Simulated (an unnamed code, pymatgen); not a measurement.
# Powder indexing, worked

A single-phase powder gives the lines below with X-rays of λ = 0.2066 Å. It contains Sn, Sr, S and O. Its calculated density is 4.01 g/cm³.

The pattern is calculated, not measured: kinematic powder X-ray diffraction, neutral independent atoms without anomalous dispersion, Lorentz-polarisation factor of an unpolarised beam without monochromator (pymatgen; isotropic B of 0.39 Å² (Sn), 0.48 Å² (Sr), 0.62 Å² (S) and 0.74 Å² (O)). The library's third form-factor coefficient of Sn was corrected from 2.118 to 2.78. Listed are lines of intensity 1 or more between 2° and 9°.

2θ in degrees (relative intensity): 2.489 (4.4), 3.235 (77), 3.728 (100), 4.575 (73), 4.979 (10), 5.087 (8.4), 5.209 (1.2), 5.415 (12), 5.890 (14), 5.903 (61), 6.472 (27), 6.721 (16), 6.764 (4.2), 7.091 (11), 7.237 (18), 7.460 (27), 7.471 (16), 7.856 (2.8), 8.235 (3.5), 8.442 (3.1), 8.497 (2.1), 8.755 (16), 8.764 (19)

**Task.** Index the lines, give the cell and say what the absences tell of the space group.

A cell with tetragonal axes accounts for every line: 1/d² = (h² + k²)/a² + l²/c². Least squares over the listed lines gives 1/a² = 0.037327 and 1/c² = 0.006871 Å⁻².

| 2θ (°) | 1/d² obs | hkl | 1/d² calc |
| --- | --- | --- | --- |
| 2.489 | 0.04421 | 101 | 0.04420 |
| 3.235 | 0.07467 | 110 | 0.07465 |
| 3.728 | 0.09915 | 103 | 0.09916 |
| 4.575 | 0.14930 | 200 | 0.14931 |
| 4.979 | 0.17681 | 202 | 0.17679 |
| 5.087 | 0.18456 | 114 | 0.18458 |
| 5.209 | 0.19351 | 211 | 0.19350 |
| 5.415 | 0.20911 | 105 | 0.20909 |
| 5.890 | 0.24737 | 006 | 0.24734 |
| 5.903 | 0.24846 | 213 | 0.24847 |
| 6.472 | 0.29861 | 220 | 0.29861 |
| 6.721 | 0.32201 | 116 | 0.32199 |
| 6.764 | 0.32613 | 222 | 0.32609 |
| 7.091 | 0.35839 | 215 | 0.35840 |

(The table shows the first 14 lines; the rest index alike.) Cell: a = 5.176 Å, c = 12.064 Å; volume 323.2 Å³.

All indices obey h+k+l=2n, so the lattice is body-centred (I). The space group sets no further condition on zones or rows. Absences alone leave I4, I-4, I4/m, I422, I4mm, I-4m2, I-42m and I4/mmm; intensities must choose among them.

The cell's mass is ρV/1.6605 = 780 u, which 2 × Sr2SnS2O2 (390.08 u each) matches.

Structure used (Sr2SnS2O2, I4/mmm (no. 139)):

| site | atom | x | y | z |
| --- | --- | --- | --- | --- |
| 2a | Sn | 0 | 0 | 0 |
| 4e | Sr | 1/2 | 1/2 | 0.1484 |
| 4c | S | 0 | 1/2 | 0 |
| 4e | O | 1/2 | 1/2 | 0.3344 |

The structure is made up (other elements in a known structure type) and was relaxed with DFT (PBE) in that symmetry; it need not be stable.

What the underlying runs cost (Sr2SnS2O2), all on 4 threads of Arm Neoverse V1, shared host:

| program | run | level | atoms | k-mesh | cutoff | wall time |
| --- | --- | --- | --- | --- | --- | --- |
| pymatgen | X-ray powder pattern | – | – | – | – | 1.6 s |
| unnamed code | cell relaxation | PBE | 7 | 9×9×9 | 420 eV | 78 s |

[A formula made up here can match a known compound.]
